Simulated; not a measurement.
# From PBEsol to G0W0: MoS2/WS2 (heterobilayer), part 2 of 2

Wanted: the fundamental gap of MoS2/WS2 (heterobilayer) with a many-body correction, and what it costs.

PBEsol, then G0W0 on it, plane waves, PAW. Known limits of the many-body steps: not at the basis limit; coarse mesh for a sheet; no spin-orbit coupling.

So far. Step 2 (Bands along the symmetry lines): The gap is indirect, with the least direct gap 0.62 eV higher.

**3. G0W0 on the 9×9×1 mesh**

Now the one-shot GW correction: screening in the RPA, then the self-energy of the levels asked for.

This step: G0W0 on PBEsol, plane waves, PAW.

Input file input.yaml:

```yaml
crystal:
  lattice:
    - [3.1162077438, 0.0, 0.0]
    - [-1.5581038719, 2.6987150696, 0.0]
    - [0.0, 0.0, 41.2]
  atoms:
    - { symbol: Mo, position: [0.3333333333, 0.6666666667, 0.428487749] }
    - { symbol: S, position: [0.6666666667, 0.3333333333, 0.4664047126] }
    - { symbol: S, position: [0.6666666667, 0.3333333333, 0.3905527484] }
    - { symbol: W, position: [0.6666666667, 0.3333333333, 0.5712390979] }
    - { symbol: S, position: [0.3333333333, 0.6666666667, 0.6094472516] }
    - { symbol: S, position: [0.3333333333, 0.6666666667, 0.5330444421] }
  periodic: [true, true, false]
kpoints:
  mp_grid: { grid: [9, 9, 1] }
hamiltonian:
  xc: pbesol
scf:
  occupations: { method: fixed }
  convergence: { dr2_threshold: 1.0e-10 }
gw:
  n_empty_bands: 671
  ecut_chi: 90.0
  qp_bands: [v2, c2]
  qp_kpoints: band_edges
  screening: { model: contour_deformation }
```

Command:

```sh
$ dft run input.yaml --threads 3 --pin off --max-ram 92160MiB --backend cuda --events-out ev --progress --plain --runs-dir out --devices 1 --max-vram 13GiB  # rebuilt from the run's record
```

Numbers of over 12 decimals in the logs are rounded to 6 here.

Log:

```text
GPUs: using 1 of 1 available (devices: 1).
[...]
GPU FFT provider: cuFFT
GPU libraries: cuBLAS 13.8.2, cuFFT 12.4.0, cuSOLVER 12.3.4
Crystal: 6 atoms, lattice volume = 346.482 Å³
Basis set: ecut = 420 eV, 6725 PW (Γ)
Bands: 32, of which v1, the nominal top of the filled ones, is band 26 counted from 1 (25 counted from 0)
Symmetry: 6 space group operations
[...]
k-points: 12 of 81 (time reversal used)
[...]
GPU buffer pool allocated for 165888 grid points (all kernels)
[...]
SCF iter   1: F=—  HF=-18699.178275 eV  |F-HF|=—  |Δ(HF+E_count)|=         —  Δρ=4.49e-3  dr2=1.41e-1  ethr=1.77e-3  ⟨swp⟩=7.0  Hψ=2303  notcnv=0  defer=44
[...]
SCF iter  15: F=-18699.173140 eV  HF=-18699.173140 eV  |F-HF|=1.35e-10  |Δ(HF+E_count)|=  2.55e-11  Δρ=1.60e-8  dr2=1.84e-12  ethr=1.00e-12  ⟨swp⟩=2.0  Hψ=1031  notcnv=0
SCF 1 converged in 15 iterations: F = -18699.173140 eV  dr2 = 1.84e-12
[...]
NSCF: frozen V_eff on 12 k-points, pencils in batches of 32, up to order 128
the band table was solved once the SCF had ended and its energy, with any forces and stress, was formed, with the checks that follow a solve (2253 applications of the Hamiltonian). They found nothing against the state; the energy, forces and stress were not computed again (output.eigenvalues in the input reference)
[...]
NSCF: frozen V_eff on 12 k-points
WARN: eigensolver did not converge (k=1): 2 band(s) unlocked after 6 eigensolves, warm-restarted (20 sweeps on the last) at ethr=1.43e-11 eV (storage-precision floor; scheduled 1.00e-12 eV) (lowest unlocked band 700, counted from 0; max residual 4.03e-5 eV among the unlocked bands, 4.03e-5 eV over every band; other slots of this pass that fall short are told together in one closing line; warning suppressed until the next SCF loop or pass starts)
G₀W₀ screening: q 1/12
[... further progress lines ...]
[...]
SCF converged after 15 iterations
Free energy (F): -18699.173140 eV
[...]
Internal energy: -18699.173140 eV  (E = F + TS)
E sigma→0 (E₀):  -18699.173140 eV
Fermi energy:    -5.240111 eV
[...]
--- Band table (eV; the first three rows and the last of 12) ---
  k-point 0: bands = [... 22 lower, -7.2436, -7.2436, -6.2364, -5.2401, -2.9894, -2.9894, -2.7684, -2.7684, ... 2 higher]
  k-point 1: bands = [... 22 lower, -7.2082, -6.8006, -6.2586, -5.5923, -3.1958, -3.1484, -2.9888, -2.9436, ... 2 higher]
  k-point 2: bands = [... 22 lower, -7.4689, -7.0088, -6.6021, -6.4977, -3.7645, -3.3773, -3.2901, -3.0055, ... 2 higher]
  k-point 11: bands = [... 22 lower, -8.0953, -8.0917, -5.9679, -5.7259, -4.0221, -3.6671, -3.2113, -2.2899, ... 2 higher]
--- G₀W₀: contour deformation, 7 samples at zero and on the imaginary axis and 2 off it, 81 q-points, 671 empty bands' worth ---
  eigenvalues of the whole cell's RPA ε∞ on this k-mesh (on a slab, of 1 + 4πα/V) = 1.2450, 4.9384, 4.9384; static W/v taken at q = 0 is 0.377504
  band pass: the eigensolver left bands unlocked in 1 slot; of largest residual, k=1: 1 band unlocked, the lowest band 701 (counted from 1), max residual 4.03e-5 eV over all its bands; `*` marks the rows of those k-points, and any row can be off: every row's sums read bands of every k-point
  gw.qp_kpoints: band_edges: 10 of 12 stored k-points solved, in 1 pass; an edge of the gap read off the rows below is read off those points alone
    valence top: of the k-points left out ik 8 came nearest to being solved in a further pass, in band 25 (counted from 1, as in the quasiparticle table): it holds the edge there only if its correction is more favourable than any solved in that band by at least 1.026 eV; those differ by 0.216 eV
    conduction bottom: of the k-points left out ik 4 came nearest to being solved in a further pass, in band 27 (counted from 1, as in the quasiparticle table): it holds the edge there only if its correction is more favourable than any solved in that band by at least 0.582 eV; those differ by 0.183 eV
    ik  band        ε_KS         Σx   Σc(E_QP)       V_xc       Z   E_QP_lin       E_QP  E_QP is
     0    25     -6.2364   -18.4695     1.0243   -17.3295  0.7368    -6.3524    -6.3521  root
     0    26     -5.2401   -19.2683     0.6438   -18.5421  0.7461    -5.3226    -5.3224  root
     0    27     -2.9894   -13.7259    -4.1079   -18.4695  0.7350    -2.3440    -2.3537  root
     0    28     -2.9894   -13.7259    -4.1079   -18.4695  0.7350    -2.3440    -2.3537  root
     1    25     -6.2586   -18.7491     1.0544   -17.5895  0.7364    -6.3640    -6.3638  root *
     1    26     -5.5923   -19.2409     0.8199   -18.3249  0.7448    -5.6886    -5.6884  root *
     1    27     -3.1958   -13.5714    -4.0803   -18.2714  0.7328    -2.5665    -2.5761  root *
     1    28     -3.1484   -13.8523    -4.0774   -18.5354  0.7363    -2.5337    -2.5428  root *
     2    25     -6.6021   -19.1900     1.2028   -17.9210  0.7317    -6.6683    -6.6682  root
     2    26     -6.4977   -19.1526     1.1685   -17.8665  0.7390    -6.6155    -6.6153  root
     2    27     -3.7645   -13.4194    -3.8341   -17.8096  0.7423    -3.2020    -3.2084  root
     2    28     -3.3773   -14.3878    -3.9456   -18.9422  0.7295    -2.7594    -2.7686  root
     3    25     -7.1188   -18.6319     1.4727   -16.9996  0.7317    -7.2790    -7.2784  root
     3    26     -6.8991   -19.0077     1.3723   -17.5382  0.7327    -6.9965    -6.9962  root
     3    27     -3.5709   -14.1294    -4.1424   -18.9036  0.7345    -2.9298    -2.9393  root
     3    28     -3.5531   -15.3957    -4.1713   -20.2769  0.7268    -2.8308    -2.8433  root
     5    25     -6.4327   -19.2486     1.1546   -18.0214  0.7328    -6.5054    -6.5053  root
     5    26     -6.2164   -19.2344     1.0809   -18.0376  0.7414    -6.3325    -6.3323  root
     5    27     -3.7673   -13.4074    -3.7192   -17.6641  0.7432    -3.2240    -3.2298  root
     5    28     -3.4142   -13.6492    -4.0690   -18.3608  0.7427    -2.7623    -2.7715  root
     6    25     -6.7811   -19.7137     1.3309   -18.3654  0.7257    -6.7985    -6.7985  root
     6    26     -6.6914   -19.5430     1.3110   -18.0892  0.7392    -6.8347    -6.8342  root
     6    27     -4.0708   -13.5585    -3.7032   -17.8268  0.7465    -3.4997    -3.5057  root
     6    28     -3.5216   -13.8761    -3.9360   -18.4028  0.7435    -2.9235    -2.9310  root
     7    25     -6.5966   -19.0563     1.3188   -17.6176  0.7375    -6.7168    -6.7165  root
     7    26     -6.5117   -19.2453     1.2638   -17.8530  0.7406    -6.6405    -6.6403  root
     7    27     -3.6935   -14.5907    -4.0382   -19.2807  0.7361    -3.0322    -3.0417  root
     7    28     -3.1802   -15.4414    -4.3900   -20.5209  0.7284    -2.4776    -2.4906  root
     9    25     -6.6188   -19.5905     1.1591   -18.4380  0.7292    -6.6122    -6.6122  root
     9    26     -6.5136   -19.3557     1.1718   -18.0478  0.7422    -6.6500    -6.6497  root
     9    27     -3.9447   -13.7534    -3.7344   -18.0572  0.7465    -3.3690    -3.3753  root
     9    28     -3.2996   -13.7735    -3.9533   -18.3025  0.7431    -2.7162    -2.7239  root
    10    25     -6.2749   -18.9377     0.7912   -18.1377  0.7377    -6.2838    -6.2838  root
    10    26     -6.0960   -19.0150     0.7638   -18.1747  0.7456    -6.1725    -6.1724  root
    10    27     -3.6958   -15.8273    -3.9835   -20.5114  0.7288    -2.9839    -2.9952  root
    10    28     -3.2125   -15.3174    -3.9783   -19.8826  0.7441    -2.6178    -2.6256  root
    11    25     -5.9679   -19.0153     0.4633   -18.6086  0.7381    -5.9113    -5.9113  root
    11    26     -5.7259   -18.9325     0.4492   -18.4207  0.7498    -5.7885    -5.7884  root
    11    27     -4.0221   -16.1724    -3.7836   -20.6762  0.7325    -3.2913    -3.3019  root
    11    28     -3.6671   -15.8619    -3.6991   -20.1497  0.7521    -3.0721    -3.0783  root
```

Elapsed: 3.4 min, on 1 × NVIDIA H100 80GB HBM3 (shared by 6 runs) with 3 threads of AMD EPYC 7R13 (Zen 3), shared host; peak memory 3.2 GiB; 5.6 min of CPU time.

This step gave:

```yaml
bands_summed: 697
plane_waves_in_the_screening_matrix: 717
q_points_in_the_mesh: 81
g0w0_gap_on_the_mesh: 1.817 eV
k_of_the_valence_top: 0, 0, 0
k_of_the_conduction_bottom: 0.1111, 0.2222, 0
starting_gap_on_the_mesh: 1.169 eV
z_at_the_valence_top: 0.7461
z_at_the_conduction_bottom: 0.7465
least_direct_g0w0_gap_on_the_computed_points: 2.486 eV
```

The gap on the mesh goes from 1.17 eV to 1.82 eV, a correction of +0.65 eV. Between the two edge states, bare exchange in place of the xc potential would open the gap by 4.99 eV, and correlation takes back 4.35 eV. The start differs from the 1.08 eV found before because this mesh misses an edge.

Limits: finite bands, cutoff and mesh; coarse mesh for a sheet; no spin-orbit coupling. v1 is the top filled band, c1 the lowest empty one. Levels before and after the correction, in eV, zero at the valence-band top of each column:

```
           conduction bottom  valence top
Kohn-Sham               1.17         0.00
     G0W0               1.82         0.00
```

```
                        level  occupation  energy (eV)
Kohn-Sham                Γ v2           2       -0.996
Kohn-Sham                Γ v1           2        0.000
Kohn-Sham             Γ c1-c2           0        2.251
Kohn-Sham  (0.111 0.222 0) v2           2       -1.541
Kohn-Sham  (0.111 0.222 0) v1           2       -1.451
Kohn-Sham  (0.111 0.222 0) c1           0        1.169
Kohn-Sham  (0.111 0.222 0) c2           0        1.718
     G0W0                Γ v2           2       -1.030
     G0W0                Γ v1           2        0.000
     G0W0             Γ c1-c2           0        2.969
     G0W0  (0.111 0.222 0) v2           2       -1.476
     G0W0  (0.111 0.222 0) v1           2       -1.512
     G0W0  (0.111 0.222 0) c1           0        1.817
     G0W0  (0.111 0.222 0) c2           0        2.391
```

The parts of the quasiparticle energy at the two band edges (eV; QP = start + Σx + Σc − Vxc):

```
 run               edge  start      Σx     Σc     Vxc     Z     QP
G0W0        valence top  -5.24  -19.27   0.64  -18.54  0.75  -5.32
G0W0  conduction bottom  -4.07  -13.56  -3.70  -17.83  0.75  -3.51
```

The mesh misses an edge: the PBEsol gap is 1.17 eV on it and 1.08 eV over path and its own mesh together. Taking the shift of +0.65 eV as rigid gives 1.73 eV for the zone.

**4. What spin-orbit coupling does to the gap**

Spin-orbit coupling can split or shift the edges; a non-collinear run measures by how much.

This step: DFT, PBEsol with spin-orbit coupling, plane waves, PAW.

input.yaml, the sections that differ from step 3:

```yaml
kpoints:
  mp_grid: { grid: [9, 9, 1] }
  band_path:
    path:
      - [0.0, 0.0, 0.0]
      - [0.5, 0.0, 0.0]
      - [0.3333333333, 0.3333333333, 0.0]
      - [0.1666666667, 0.1666666667, 0.0]
    npoints: 1
scf:
  occupations: { method: fermi_dirac, width: 0.02 }
  n_extra_bands: 12
magnetization:
  noncollinear: true
  spin_orbit: true
output:
  eigenvalues: true
# crystal, hamiltonian: as in step 3
# gw: removed
```

Log:

```text
[...]
GPUs: using 1 of 1 available (devices: 1).
[...]
non-collinear run that drives no moment, with spin-orbit: no starting moment large enough to seed its density (crystal.atoms[].spin), no starting occupations that ask for one, no magnetisation constraint and no magnetic field, so the semilocal B_xc is pinned to zero
[...]
GPU FFT provider: cuFFT
GPU libraries: cuBLAS 13.8.2, cuFFT 12.4.0, cuSOLVER 12.3.4
Crystal: 6 atoms, lattice volume = 346.482 Å³
Basis set: ecut = 420 eV, 6725 PW (Γ)
Bands: 64, of which v1, the nominal top of the filled ones, is band 52 counted from 1 (51 counted from 0)
Symmetry: 6 space group operations + 6 with time reversal
[...]
k-points: 12 of 81 (time reversal used)
Projection manifold: j_resolved (fully-relativistic pseudo-atomic orbitals)
[...]
GPU buffer pool allocated for 165888 grid points (all kernels)
[...]
SCF iter   1: F=—  HF=-18726.223745 eV  |F-HF|=—  |Δ(HF+E_count)|=         —  Δρ=3.76e-2  dr2=6.73e0  dr2_m=0.00e0 (ungated)  ethr=3.10e-3  |M|=0.00e0 ∫|m|=0.00e0 μB  |m|>n=0.0e0 m-floor=0.0e0 τ_xc=0.0e0  β_m=0.30  ⟨swp⟩=12.2  Hψ=5912  notcnv=0
[...]
spin=Noncollinear: Resta preconditioning applied to the charge; magnetization (m_x, m_y, m_z) channels mix plain (no charge-response kernel on spin).
SCF iter   2: F=—  HF=-18724.826215 eV  |F-HF|=—  |Δ(HF+E_count)|=    1.40e0  Δρ=1.70e-2  dr2=1.25e0  dr2_m=0.00e0 (ungated)  ethr=3.10e-3  |M|=0.00e0 ∫|m|=0.00e0 μB  |m|>n=0.0e0 m-floor=0.0e0 τ_xc=0.0e0  β_m=0.34  ⟨swp⟩=4.1  Hψ=1817  notcnv=0  defer=68
[...]
SCF iter  13: F=-18724.446991 eV  HF=-18724.446992 eV  |F-HF|=6.81e-8  |Δ(HF+E_count)|=   9.23e-8  Δρ=2.45e-6  dr2=9.23e-8  dr2_m=0.00e0 (ungated)  ethr=1.92e-10  |M|=0.00e0 ∫|m|=0.00e0 μB  |m|>n=0.0e0 m-floor=0.0e0 τ_xc=0.0e0  ⟨swp⟩=16.2  Hψ=4216  notcnv=0
SCF 1 converged in 13 iterations: F = -18724.446991 eV  dr2 = 9.23e-8
[...]
concurrent solve slots: 2 of 3 are kept, ahead of what memory takes: no pass of the eigensolver takes more rounds on 2
[...]
SCF converged after 13 iterations
Magnetization: |M| = 0.0000 μB,  M = (+0.0000, +0.0000, +0.0000) μB
Absolute magnetization: 0.0000 μB (∫|m|)
  site 0: m = (+0.0000, +0.0000, +0.0000) μB, |m| = 0.0000 μB  (R = 0.98 Å)
  site 1: m = (+0.0000, +0.0000, +0.0000) μB, |m| = 0.0000 μB  (R = 0.98 Å)
  site 2: m = (+0.0000, +0.0000, +0.0000) μB, |m| = 0.0000 μB  (R = 0.98 Å)
  site 3: m = (+0.0000, +0.0000, +0.0000) μB, |m| = 0.0000 μB  (R = 0.99 Å)
  site 4: m = (+0.0000, +0.0000, +0.0000) μB, |m| = 0.0000 μB  (R = 0.99 Å)
  site 5: m = (+0.0000, +0.0000, +0.0000) μB, |m| = 0.0000 μB  (R = 0.99 Å)
Free energy (F): -18724.446991 eV
[...]
Internal energy: -18724.446991 eV  (E = F + TS)
E sigma→0 (E₀):  -18724.446991 eV
Fermi energy:    -4.681757 eV
[...]
--- Band table (eV; the first three rows and the last of 12) ---
  k-point 0: bands = [... 48 lower, -6.2140, -6.2140, -5.2277, -5.2277, -3.0297, -3.0297, -2.9540, -2.9540, ... 8 higher]
  k-point 1: bands = [... 48 lower, -6.2457, -6.2389, -5.5853, -5.5779, -3.2190, -3.1956, -3.1554, -3.1434, ... 8 higher]
  k-point 2: bands = [... 48 lower, -6.5948, -6.5913, -6.4824, -6.4779, -3.7847, -3.7616, -3.3934, -3.3765, ... 8 higher]
  k-point 11: bands = [... 48 lower, -6.0212, -5.9985, -5.8155, -5.5355, -4.0249, -4.0235, -3.7334, -3.6725, ... 8 higher]
```

Elapsed: 10 s, on 1 × NVIDIA H100 80GB HBM3 (shared by 6 runs) with 3 threads; peak memory 1.1 GiB; 16 s of CPU time.

This step gave:

```yaml
gap: 1.038 eV
valence_top_at: Γ
conduction_bottom_at: k = (0.167, 0.167, 0.000)
least_direct_gap: 1.511 eV
cell_height: 41.2 Å
thickness_between_outer_atoms: 9.018 Å
ionisation_potential_top_face: 5.201 eV
electron_affinity_top_face: 4.163 eV
```

The gap stands −0.04 eV against PBEsol.

With spin-orbit coupling the PBEsol gap goes from 1.079 eV to 1.038 eV, a change of −0.041 eV, read at the same corners and edge points and on the mesh. Added to the G0W0 gap, 1.727 eV (1.817 eV on the mesh, less 0.090 eV for edges off it), it gives 1.686 eV.

**5. Outcome**

```json
{
  "PBEsol gap": "1.08 eV, indirect",
  "G0W0 gap on the mesh": "1.82 eV, from k = Γ to k = (0.111, 0.222, 0.000)",
  "G0W0 gap over the zone (rigid shift)": "1.73 eV",
  "with the spin-orbit change": "1.69 eV",
  "GW settings": "9×9×1 mesh, 671 empty bands, screening to 90 eV",
  "known limits": "not at the basis limit; coarse mesh for a sheet"
}
```

In words: The correction moves the gap on the mesh from 1.17 eV to 1.82 eV (+0.65 eV): the valence edge shifts by −0.08 eV and the conduction edge by +0.57 eV on the run's own scale; in a sheet such absolute shifts are far from their band limit. Z is 0.75 and 0.75 at the edges, as usual for well-defined quasiparticles. The GW step took 3.4 min, about 16 times the 13 s of the PBEsol step. The run is at finite bands, cutoff and mesh; with a second rung (304 bands and 50 eV gave 1.76 eV, 697 bands and 90 eV 1.82 eV), a line in one over the bands estimates the limit at 1.86 eV on this mesh. The mesh in the plane is coarse for a sheet; gap and any exciton binding can still move on denser ones.

[Paths, hosts, dates, memory and timing lines, banners, echoed tables and standing remarks are left out of the program output.]

[Logs are printed without paths, hosts, clocks, repeated set-up lines and the standing remarks that a program may print on its own settings, such as how far it seeks lower states.]

[Runs of the session that timed out or met a known fault of the program may be left out.]

[Cells called generated may have been cut or substituted from an entry of the Crystallography Open Database or the Materials Project.]

[Hosts, paths, dates, database ids (printed as entryN), source tags and the programs' standing remarks are cut or masked in the printed files.]
